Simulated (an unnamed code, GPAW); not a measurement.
# A 13-layer slab of Nb(111): work function by functional and basis

Aim: the work function of both faces of a 13-layer slab of Nb(111), and its spread over functionals and bases.

Program: GPAW 26.7.0 and the unnamed code. Level of theory: unnamed-code plane waves; slab in vacuum with a dipole correction, relaxation, in the first sound run; inputs show where later runs differ. Results are calculated unless marked as measured.

### 1. The structure

The cell holds 13 atoms: 13 Nb. Its edges and angles: a = 4.667 Å, b = 4.667 Å, c = 25.432 Å, α = 90.0°, β = 90.0°, γ = 60.0°. Vacuum lies along c.

### 2. Relaxing the atoms

Forces are removed first; all later runs use this geometry. The lowest 6 atoms are held at bulk positions and keep their forces.

The input, input.yaml:

```yaml
crystal:
  lattice:
    - [4.6669047558, 0.0, 0.0]
    - [2.3334523779, 4.0416580756, 0.0]
    - [0.0, 0.0, 25.43153533]
  atoms:
    - { symbol: Nb, position: [0.0, 0.0, 0.2752488164] }
    - { symbol: Nb, position: [0.3333333333, 0.3333333333, 0.312707347] }
    - { symbol: Nb, position: [0.6666666667, 0.6666666667, 0.3501658776] }
    - { symbol: Nb, position: [0.0, 0.0, 0.3876244082] }
    - { symbol: Nb, position: [0.3333333333, 0.3333333333, 0.4250829388] }
    - { symbol: Nb, position: [0.6666666667, 0.6666666667, 0.4625414694] }
    - { symbol: Nb, position: [0.0, 0.0, 0.5] }
    - { symbol: Nb, position: [0.3333333333, 0.3333333333, 0.5374585306] }
    - { symbol: Nb, position: [0.6666666667, 0.6666666667, 0.5749170612] }
    - { symbol: Nb, position: [0.0, 0.0, 0.6123755918] }
    - { symbol: Nb, position: [0.3333333333, 0.3333333333, 0.6498341224] }
    - { symbol: Nb, position: [0.6666666667, 0.6666666667, 0.687292653] }
    - { symbol: Nb, position: [0.0, 0.0, 0.7247511836] }
kpoints:
  mp_grid: { grid: [8, 8, 1] }
hamiltonian:
  xc: pbe
scf:
  occupations: { method: fermi_dirac, width: 0.1 }
efield:
  axis: 3
  dipole_correction: true
  ramp_width: 0.05
relax:
  f_tol: 0.02
  max_steps: 60
  constraints: [{ sites: [0, 1, 2, 3, 4, 5] }]
output:
  write_potential: true
  write_density: true
  volumetric_format: npy
```

Run with:

```
dft run input.yaml --threads 4 --pin off --max-ram 8192MiB --backend cpu --events-out ev --progress --plain --runs-dir out
```

Numbers of over 12 decimals in the logs are rounded to 6 here.

The log of the run:

```text
Engine: dft, x86_64-unknown-linux-gnu
Pseudopotentials: kind: paw
Pseudopotential: Nb, paw, valence charge 13, recommended cutoff 420 eV (normal), Nb.paw
Functional definition: PBE
  parameter kappa = 0.804
  parameter beta = 0.066725
  exchange = pbe_x(kappa = kappa, mu = beta*pi^2/3)
  correlation = pbe_c(beta = beta)
Crystal: 13 atoms, lattice volume = 479.690 Å³
Basis set: ecut = 420 eV, 9451 PW (Γ), exchange–correlation on 64×64×360 points (8 copies of the dense FFT grid, shifted against one another)
Bands: 102, of which v1, the nominal top of the filled ones, is band 85 counted from 1 (84 counted from 0)
Symmetry: 6 space group operations
k-points: 10 of 64 (time reversal used)
Non-local potential: Nb, projectors of the file, l = 0: 3, l = 1: 2, l = 2: 2, l = 3: 1
PAW form: soft (Blöchl's): semilocal exchange-correlation on the pseudo side does not see the compensation charge
PAW one-centre angular grid: Nb, 590 points (default); XC on 64 Gauss nodes
Initial density: superposition of atomic densities (neutral atoms: chi_scale 0, normalization atom), corrected by the library's trained network
Initial wavefunctions: pseudopotential atomic-orbital guess
Functional: x = pbe(κ = 0.804, μ = 0.219515), c = pbe(β = 0.066725)
SCF iter   1: F=—  HF=-59173.964390 eV  |F-HF|=—  |Δ(HF+E_count)|=         —  Δρ=1.16e-2  dr2=1.67e1  ethr=1.77e-3  p=0.000 e·Å  D=1.53e-13 V/Å  ΔV_dip=-0.00 eV  dr2_dipole=7.28e-7  V_vac-E_F(+/−)=3.86/3.86 eV  ⟨swp⟩=9.1  Hψ=4799  notcnv=0
efield: sawtooth ramp at fractional position 0.9750 (placed from the atoms, in the widest stretch of the axis that holds none; the zero of the levels goes with the place), width 0.0500; the density the first Hamiltonian is built on has a dipole p = 0.000 e·Å; the dipole correction subtracts the counter field D = 1.53e-13 V/Å, which shifts the + side's vacuum level by -0.00 eV against the − side's; the planar-averaged density in the ramp window peaks in size at 5.9e-5 e/Å³
preconditioner: auto → LDOS  [metal: Δε(μ)=0.012 eV  Ē_g=3.154 eV  σ=0.100 eV  W_gap=0.03  n_scr=96 (ndim 8)  ℏωp=13.7 eV  f_vac=0.433  D(μ)=17.84/eV (n_scr^D=122)  β→1.0]
SCF iter   2: F=—  HF=-59173.702573 eV  |F-HF|=—  |Δ(HF+E_count)|=   2.62e-1  Δρ=3.52e-3  dr2=3.71e-1  ethr=1.77e-3  p=-0.000 e·Å  D=-1.78e-5 V/Å  ΔV_dip=0.00 eV  dr2_dipole=2.22e-6  V_vac-E_F(+/−)=3.33/3.33 eV  ⟨swp⟩=3.1  Hψ=1296  notcnv=0  defer=1
SCF iter   3: F=—  HF=-59173.692652 eV  |F-HF|=—  |Δ(HF+E_count)|=   9.92e-3  Δρ=1.19e-3  dr2=5.80e-2  ethr=2.19e-4  p=-0.000 e·Å  D=-3.53e-6 V/Å  ΔV_dip=0.00 eV  dr2_dipole=6.06e-8  V_vac-E_F(+/−)=3.44/3.44 eV  ⟨swp⟩=3.2  Hψ=1149  notcnv=0
SCF iter   4: F=—  HF=-59173.691861 eV  |F-HF|=—  |Δ(HF+E_count)|=   7.91e-4  Δρ=2.30e-4  dr2=1.18e-3  ethr=3.43e-5  p=-0.000 e·Å  D=-1.83e-6 V/Å  ΔV_dip=0.00 eV  dr2_dipole=1.31e-9  V_vac-E_F(+/−)=3.41/3.41 eV  ⟨swp⟩=1.5  Hψ=1075  notcnv=0
SCF iter   5: F=—  HF=-59173.692208 eV  |F-HF|=—  |Δ(HF+E_count)|=   3.47e-4  Δρ=5.95e-5  dr2=2.41e-5  ethr=6.99e-7  p=-0.000 e·Å  D=-8.87e-7 V/Å  ΔV_dip=0.00 eV  dr2_dipole=1.04e-10  V_vac-E_F(+/−)=3.41/3.41 eV  ⟨swp⟩=2.4  Hψ=1422  notcnv=0
SCF iter   6: F=-59173.692220 eV  HF=-59173.692222 eV  |F-HF|=1.33e-6  |Δ(HF+E_count)|=   1.32e-5  Δρ=1.96e-5  dr2=3.82e-6  ethr=5.92e-9  p=-0.000 e·Å  D=-3.67e-7 V/Å  ΔV_dip=0.00 eV  dr2_dipole=4.17e-12  V_vac-E_F(+/−)=3.41/3.41 eV  ⟨swp⟩=13.1  Hψ=9354  notcnv=0
SCF 1 converged in 6 iterations: F = -59173.692220 eV  dr2 = 3.82e-6
  Residual-converged pass: ⟨swp⟩=1.0  Hψ=1060  notcnv=0  max |occ|·‖R‖ = 7.1e-9 eV (tolerance 1.0e-8 eV)  dr2=3.82e-6  dr2_onsite=5.02e-8  max |Δocc| = 7.5e-11
  greatest PAW one-centre occupation: 0.998 electrons in one spin orbital (limit 2), on the Nb atom at site 5 (counted from 0), in its partial waves of l = 0
relax step   1: F+E_penalty+E_count = -59173.69222022 eV  Δ(F+E_penalty+E_count) = +0.000e0 eV  max|allowed force component| = 1.718e0 eV/Å  Δτ_max = 0.0000 Å  (6 SCF iters, dr2 threshold 1.00e-5 eV, accepted)
Initial density: handed on by an earlier stage of this run
Initial wavefunctions: those handed on with the density
iter 1 solved again at ethr=1.57e-3 eV; its pass at ethr=3.10e-3 eV (dr2=2.66e0 eV) is discarded
SCF iter   1: F=—  HF=-59174.091643 eV  |F-HF|=—  |Δ(HF+E_count)|=         —  Δρ=8.90e-3  dr2=3.82e0  ethr=1.57e-3  p=-0.000 e·Å  D=-3.93e-7 V/Å  ΔV_dip=0.00 eV  dr2_dipole=1.71e0  V_vac-E_F(+/−)=3.42/3.42 eV  ⟨swp⟩=1.0  Hψ=3289  notcnv=0
efield: sawtooth ramp at fractional position 0.9750 (handed on by an earlier solve), width 0.0500; the density the first Hamiltonian is built on has a dipole p = -0.000 e·Å; the dipole correction subtracts the counter field D = -3.93e-7 V/Å, which shifts the + side's vacuum level by +0.00 eV against the − side's; the planar-averaged density in the ramp window peaks in size at 4.7e-6 e/Å³
preconditioner: auto → LDOS  [metal: Δε(μ)=0.025 eV  Ē_g=3.128 eV  σ=0.100 eV  W_gap=0.06  n_scr=96 (ndim 8)  ℏωp=13.7 eV  f_vac=0.439  D(μ)=18.67/eV (n_scr^D=122)  β→1.0]
SCF iter   2: F=—  HF=-59174.015086 eV  |F-HF|=—  |Δ(HF+E_count)|=   7.66e-2  Δρ=2.67e-3  dr2=1.00e-1  ethr=1.57e-3  p=-0.023 e·Å  D=-8.85e-3 V/Å  ΔV_dip=0.23 eV  dr2_dipole=2.65e-2  V_vac-E_F(+/−)=3.61/3.39 eV  ⟨swp⟩=3.2  Hψ=1131  notcnv=0
SCF iter   3: F=—  HF=-59174.010204 eV  |F-HF|=—  |Δ(HF+E_count)|=   4.88e-3  Δρ=1.15e-3  dr2=1.90e-2  ethr=5.93e-5  p=-0.029 e·Å  D=-1.08e-2 V/Å  ΔV_dip=0.27 eV  dr2_dipole=2.24e-3  V_vac-E_F(+/−)=3.67/3.40 eV  ⟨swp⟩=2.4  Hψ=1968  notcnv=0
SCF iter   4: F=—  HF=-59174.008099 eV  |F-HF|=—  |Δ(HF+E_count)|=   2.10e-3  Δρ=2.55e-4  dr2=8.45e-4  ethr=1.12e-5  p=-0.030 e·Å  D=-1.13e-2 V/Å  ΔV_dip=0.29 eV  dr2_dipole=2.19e-4  V_vac-E_F(+/−)=3.69/3.40 eV  ⟨swp⟩=2.5  Hψ=1632  notcnv=0
SCF iter   5: F=-59174.008170 eV  HF=-59174.008188 eV  |F-HF|=1.76e-5  |Δ(HF+E_count)|=   8.86e-5  Δρ=8.63e-5  dr2=8.64e-5  ethr=5.92e-8  p=-0.032 e·Å  D=-1.21e-2 V/Å  ΔV_dip=0.31 eV  dr2_dipole=5.31e-6  V_vac-E_F(+/−)=3.71/3.40 eV  ⟨swp⟩=12.1  Hψ=10585  notcnv=0
SCF 2 converged in 5 iterations: F = -59174.008170 eV  dr2 = 8.64e-5
  greatest PAW one-centre occupation: 0.998 electrons in one spin orbital (limit 2), on the Nb atom at site 7 (counted from 0), in its partial waves of l = 0
relax step   2: F+E_penalty+E_count = -59174.00817025 eV  Δ(F+E_penalty+E_count) = -3.160e-1 eV  max|allowed force component| = 3.336e-1 eV/Å  Δτ_max = 0.1949 Å  (5 SCF iters, dr2 threshold 1.00e-4 eV, accepted)
iter 1 solved again at ethr=1.17e-3 eV; its pass at ethr=3.10e-3 eV (dr2=1.98e0 eV) is discarded
[...]
SCF iter   3: F=—  HF=-59174.030122 eV  |F-HF|=—  |Δ(HF+E_count)|=   4.50e-3  Δρ=8.99e-4  dr2=1.88e-2  ethr=4.79e-5  p=-0.041 e·Å  D=-1.55e-2 V/Å  ΔV_dip=0.39 eV  dr2_dipole=1.21e-3  V_vac-E_F(+/−)=3.79/3.40 eV  ⟨swp⟩=2.3  Hψ=1781  notcnv=0
SCF iter   4: F=—  HF=-59174.029089 eV  |F-HF|=—  |Δ(HF+E_count)|=   1.03e-3  Δρ=1.95e-4  dr2=3.60e-4  ethr=1.11e-5  p=-0.042 e·Å  D=-1.58e-2 V/Å  ΔV_dip=0.40 eV  dr2_dipole=6.54e-5  V_vac-E_F(+/−)=3.80/3.39 eV  ⟨swp⟩=2.0  Hψ=1182  notcnv=0
SCF iter   5: F=—  HF=-59174.029471 eV  |F-HF|=—  |Δ(HF+E_count)|=   3.82e-4  Δρ=6.02e-5  dr2=4.38e-5  ethr=2.13e-7  p=-0.043 e·Å  D=-1.63e-2 V/Å  ΔV_dip=0.41 eV  dr2_dipole=3.75e-7  V_vac-E_F(+/−)=3.81/3.39 eV  ⟨swp⟩=2.6  Hψ=1797  notcnv=0
SCF iter   6: F=-59174.029474 eV  HF=-59174.029477 eV  |F-HF|=2.80e-6  |Δ(HF+E_count)|=   5.80e-6  Δρ=2.12e-5  dr2=5.76e-6  ethr=4.12e-9  p=-0.044 e·Å  D=-1.66e-2 V/Å  ΔV_dip=0.42 eV  dr2_dipole=4.84e-8  V_vac-E_F(+/−)=3.82/3.39 eV  ⟨swp⟩=12.5  Hψ=9677  notcnv=0
SCF 3 converged in 6 iterations: F = -59174.029474 eV  dr2 = 5.76e-6
  Residual-converged pass: ⟨swp⟩=1.0  Hψ=1060  notcnv=0  max |occ|·‖R‖ = 7.0e-9 eV (tolerance 1.0e-8 eV)  dr2=5.76e-6  dr2_onsite=6.67e-8  max |Δocc| = 5.8e-11
relax step   3: F+E_penalty+E_count = -59174.02947428 eV  Δ(F+E_penalty+E_count) = -2.130e-2 eV  max|allowed force component| = 1.694e-1 eV/Å  Δτ_max = 0.1359 Å  (6 SCF iters, dr2 threshold 6.96e-6 eV, accepted)
[...]
relax step   4: F+E_penalty+E_count = -59174.03486758 eV  Δ(F+E_penalty+E_count) = -5.393e-3 eV  max|allowed force component| = 1.533e-2 eV/Å  Δτ_max = 0.0342 Å  (6 SCF iters, dr2 threshold 1.79e-6 eV, accepted)
iter 1 solved again at ethr=2.11e-10 eV; its pass at ethr=3.10e-3 eV (dr2=3.57e-7 eV) is discarded
SCF iter   1: F=—  HF=-59174.034869 eV  |F-HF|=—  |Δ(HF+E_count)|=         —  Δρ=5.75e-6  dr2=3.58e-7  ethr=2.11e-10  p=-0.042 e·Å  D=-1.60e-2 V/Å  ΔV_dip=0.41 eV  dr2_dipole=1.72e-8  V_vac-E_F(+/−)=3.80/3.40 eV  ⟨swp⟩=1.0  Hψ=2440  notcnv=0
efield: sawtooth ramp at fractional position 0.9750 (handed on by an earlier solve), width 0.0500; the density the first Hamiltonian is built on has a dipole p = -0.042 e·Å; the dipole correction subtracts the counter field D = -1.60e-2 V/Å, which shifts the + side's vacuum level by +0.41 eV against the − side's; the planar-averaged density in the ramp window peaks in size at 3.9e-6 e/Å³
preconditioner: auto → LDOS  [metal: Δε(μ)=0.024 eV  Ē_g=3.157 eV  σ=0.100 eV  W_gap=0.06  n_scr=96 (ndim 8)  ℏωp=13.7 eV  f_vac=0.441  D(μ)=17.80/eV (n_scr^D=122)  β→1.0]
SCF iter   2: F=—  HF=-59174.034868 eV  |F-HF|=—  |Δ(HF+E_count)|=   9.32e-7  Δρ=3.83e-6  dr2=1.49e-7  ethr=2.11e-10  p=-0.042 e·Å  D=-1.60e-2 V/Å  ΔV_dip=0.41 eV  dr2_dipole=1.34e-8  V_vac-E_F(+/−)=3.80/3.40 eV  ⟨swp⟩=2.1  Hψ=1877  notcnv=0
SCF iter   3: F=-59174.034868 eV  HF=-59174.034868 eV  |F-HF|=2.53e-8  |Δ(HF+E_count)|=   1.79e-8  Δρ=1.71e-6  dr2=4.03e-8  ethr=5.92e-11  p=-0.042 e·Å  D=-1.60e-2 V/Å  ΔV_dip=0.41 eV  dr2_dipole=6.51e-11  V_vac-E_F(+/−)=3.80/3.40 eV  ⟨swp⟩=10.6  Hψ=7667  notcnv=0
SCF 5 converged in 3 iterations: F = -59174.034868 eV  dr2 = 4.03e-8
relax step   5: F+E_penalty+E_count = -59174.03486774 eV  Δ(F+E_penalty+E_count) = -1.645e-7 eV  max|allowed force component| = 1.526e-2 eV/Å  Δτ_max = 0.0000 Å  (3 SCF iters, accepted)
NSCF: frozen V_eff on 10 k-points
the band table was solved once a step of the walk had ended and its energy, with any forces and stress, was formed, with the checks that follow a solve (4839 applications of the Hamiltonian). They found nothing against the state; the energy, forces and stress were not computed again (output.eigenvalues in the input reference)
WARN: The output density's exchange-correlation potential varies sharply where the density is thin. Do not read a vacuum level from v_tot or v_xc, or from such a field of the output density. On a cell that repeats whose density bears no net charge and no dipole along the vacuum's axis use v_es (v_loc + v_h of the components); under efield.dipole_correction with no amplitude use v_es + v_field, which holds any externa [...]
SCF converged after 3 iterations
Free energy (F): -59174.034868 eV
Harris-Foulkes:  -59174.034868 eV  (|F-HF|=2.53e-8)
Internal energy: -59173.452410 eV  (E = F + TS)
E sigma→0 (E₀):  -59173.743639 eV
Entropy (-TS):   -0.582458 eV (-44.804 meV/atom)
Fermi energy:    6.963503 eV
Dipole field:    D = -0.015995 V/Å  (p = -0.042401 e·Å, saw-weighted, corrected)
Work function:   Φ+ = 3.8019 eV   Φ− = 3.3951 eV
Levels:          The Fermi level and band energies are counted from a zero that moves with the ramp; work functions are not
--- Per-component energies (eV) ---
  E_band       = -2718.117960
  E_kinetic    = 5125.716067
  E_local      = -163831.820868  (includes V_loc(G=0)·N_el)
  E_nonlocal   = 1566.044417
  E_hartree    = 79291.827190
  E_xc         = -2275.706501
  E_vxc        = -2759.790874  (∫ρ·V_xc dr)
  E_paw        = -39956.055134  (= ΣΔE_a)
  E_vpaw       = -1401.848653  (= ΣTr[D̂ρ^β])
  E_aug_tail   = 0.000087  (compensation charges beyond the density's cutoff)
  E_efield     = 0.000339  (sawtooth field / dipole correction)
  E_vefield    = -0.039861  (∫n·V_field dr)
  E_ewald      = 60906.541992
  E_smearing   = -0.582458  (= −TS)
  E_closure    = -0.000000  (closes the sum)
  Σ components = -59174.034868   (vs F -59174.034868, Δ=0.00e0)
--- Forces (eV/Å), atoms counted from 1 ---
  atom   1  Nb     0.00000000    -0.00000000     1.72066658
  atom   2  Nb    -0.00000000     0.00000000     0.10550170
  atom   3  Nb    -0.00000000     0.00000000    -1.21070018
  atom   4  Nb    -0.00000000    -0.00000000    -0.58967608
  atom   5  Nb    -0.00000000    -0.00000000    -0.31937567
  atom   6  Nb     0.00000000     0.00000000     0.28131253
  atom   7  Nb    -0.00000000    -0.00000000    -0.01524557
  atom   8  Nb     0.00000000    -0.00000000     0.00354974
  atom   9  Nb    -0.00000000     0.00000000     0.01526041
  atom  10  Nb    -0.00000000     0.00000000    -0.00091245
  atom  11  Nb    -0.00000000    -0.00000000    -0.00804736
  atom  12  Nb     0.00000000    -0.00000000     0.01396633
  atom  13  Nb    -0.00000000     0.00000000     0.00370718
  max |Σ_I F_I| component: 7.15e-6 eV/Å
--- Band table (eV; the first three rows and the last of 10) ---
  k-point 0: bands = [... 81 lower, 6.3301, 6.5651, 6.5651, 6.7690, 6.8884, 6.8884, 7.0588, 7.1529, ... 13 higher]
  k-point 1: bands = [... 81 lower, 6.5164, 6.6843, 6.7202, 6.8503, 6.9574, 7.0904, 7.1708, 7.1751, ... 13 higher]
  k-point 2: bands = [... 81 lower, 6.7352, 6.9100, 6.9394, 7.1235, 7.1688, 7.3642, 7.4709, 7.4812, ... 13 higher]
  k-point 9: bands = [... 81 lower, 6.6839, 6.7256, 6.7748, 6.9271, 6.9478, 7.0847, 7.2007, 7.4555, ... 13 higher]
--- Relaxed structure (5 steps of the walk, 5 accepted, 0 SCFs on fresh bases) ---
  F+E_penalty+E_count = -59174.03486774 eV   max|allowed force component| = 1.526e-2 eV/Å
  atoms:
    - { symbol: Nb, position: [0.0, 0.0, 0.2752488164] }
    - { symbol: Nb, position: [0.333333, 0.333333, 0.312707347] }
    - { symbol: Nb, position: [0.666667, 0.666667, 0.3501658776] }
    - { symbol: Nb, position: [0.0, 0.0, 0.387624] }
    - { symbol: Nb, position: [0.333333, 0.333333, 0.4250829388] }
    - { symbol: Nb, position: [0.666667, 0.666667, 0.4625414694] }
    - { symbol: Nb, position: [3.794606570651006e-19, 0, 0.500941] }
    - { symbol: Nb, position: [0.333333, 0.333333, 0.538025] }
    - { symbol: Nb, position: [0.666667, 0.666667, 0.575730] }
    - { symbol: Nb, position: [-4.1198602374937347e-19, 0, 0.611354] }
    - { symbol: Nb, position: [0.333333, 0.333333, 0.653780] }
    - { symbol: Nb, position: [0.666667, 0.666667, 0.686046] }
    - { symbol: Nb, position: [-4.704329246383372e-18, 0, 0.713088] }
```

It took 71 s on 4 threads of AMD EPYC 7R43, shared host; peak memory 1.4 GiB.

The steps of the relaxation:

```
step  energy less that of the first step (eV)  largest force component (eV/Å)
   1                                   0.0000                          1.7185
   2                                  -0.3160                          0.3336
   3                                  -0.3373                          0.1694
   4                                  -0.3426                          0.0153
   5                                  -0.3426                          0.0153
```

The run keeps the 6 symmetry operations that it works with, so distortions that break them were not tested.

The atoms that moved most (Å):

```
atom     dx     dy      dz  length
Nb13  0.000  0.000  -0.297   0.297
Nb11  0.000  0.000   0.100   0.100
Nb12  0.000  0.000  -0.032   0.032
Nb10  0.000  0.000  -0.026   0.026
 Nb7  0.000  0.000   0.024   0.024
 Nb9  0.000  0.000   0.021   0.021
 Nb8  0.000  0.000   0.014   0.014
```

The relaxed structure:

```
Nb
1.0
     4.66690    0.00000    0.00000
     2.33345    4.04166    0.00000
     0.00000    0.00000   25.43154
Nb
13
Direct
  0.00000 0.00000 0.27525
  0.33333 0.33333 0.31271
  0.66667 0.66667 0.35017
  0.00000 0.00000 0.38762
  0.33333 0.33333 0.42508
  0.66667 0.66667 0.46254
  0.00000 0.00000 0.50094
  0.33333 0.33333 0.53802
  0.66667 0.66667 0.57573
  0.00000 0.00000 0.61135
  0.33333 0.33333 0.65378
  0.66667 0.66667 0.68605
  0.00000 0.00000 0.71309
```

Numbers from this step:

| Property | Result |
| --- | --- |
| free energy | -59174.0349 eV |
| smearing term TS | 0.5825 eV |
| symmetry operations | 6 |
| upper work function | 3.802 eV |
| lower work function | 3.395 eV |
| dipole along the normal | -0.04240 e·Å |
| dipole field | -0.01599 V/Å |
| vacuum level above | 10.77 eV |
| vacuum level below | 10.36 eV |

Electrostatic potential energy of an electron (with the applied field's), less the Fermi level, planar mean against z:

z (Å), electrostatic potential energy of an electron (with the applied field's), less the Fermi level, planar mean (eV) and a bar from the least value:
```
      0.0        3.6 ##############################
      0.5        3.4 #############################
      1.0        3.4 #############################
      1.5        3.4 #############################
      2.0        3.4 #############################
      2.5        3.4 #############################
      3.0        3.4 #############################
      3.5        3.4 #############################
      4.0        3.4 #############################
      4.5        3.3 #############################
      5.0        3.1 #############################
      5.5        2.6 ############################
      6.0        1.0 #########################
      6.5       -4.1 #################
      7.0       -9.0 #########
      7.5      -11.0 ######
      8.0      -10.8 ######
      8.5      -11.1 ######
      9.0      -10.9 ######
      9.5      -11.1 #####
     10.0      -10.9 ######
     10.5      -11.0 ######
     11.0      -10.9 ######
     11.5      -10.9 ######
     12.0      -10.7 ######
     12.5      -10.7 ######
     13.0      -11.0 ######
     13.5      -11.0 ######
     14.0      -11.1 ######
     14.5      -11.0 ######
     15.0      -11.5 #####
     15.5      -10.6 ######
     16.0       -9.7 ########
     16.5      -10.6 ######
     17.0      -13.2 ##
     17.5      -14.4 
     18.0      -13.1 ##
     18.5       -6.7 #############
     19.0       -0.1 ########################
     19.5        2.6 ############################
     20.0        3.4 #############################
     20.5        3.7 ##############################
     21.0        3.8 ##############################
     21.5        3.8 ##############################
     22.0        3.8 ##############################
     22.5        3.8 ##############################
     23.0        3.8 ##############################
     23.5        3.8 ##############################
     24.0        3.8 ##############################
     24.5        3.8 ##############################
     25.0        3.7 ##############################
```

[end of part 1 of 5]

[Logs are printed without paths, hosts, clocks, repeated set-up lines and the standing remarks that a program may print on its own settings, such as how far it seeks lower states.]

[Hosts, paths, dates, database ids (printed as entryN), source tags and the programs' standing remarks are cut or masked in the printed files.]
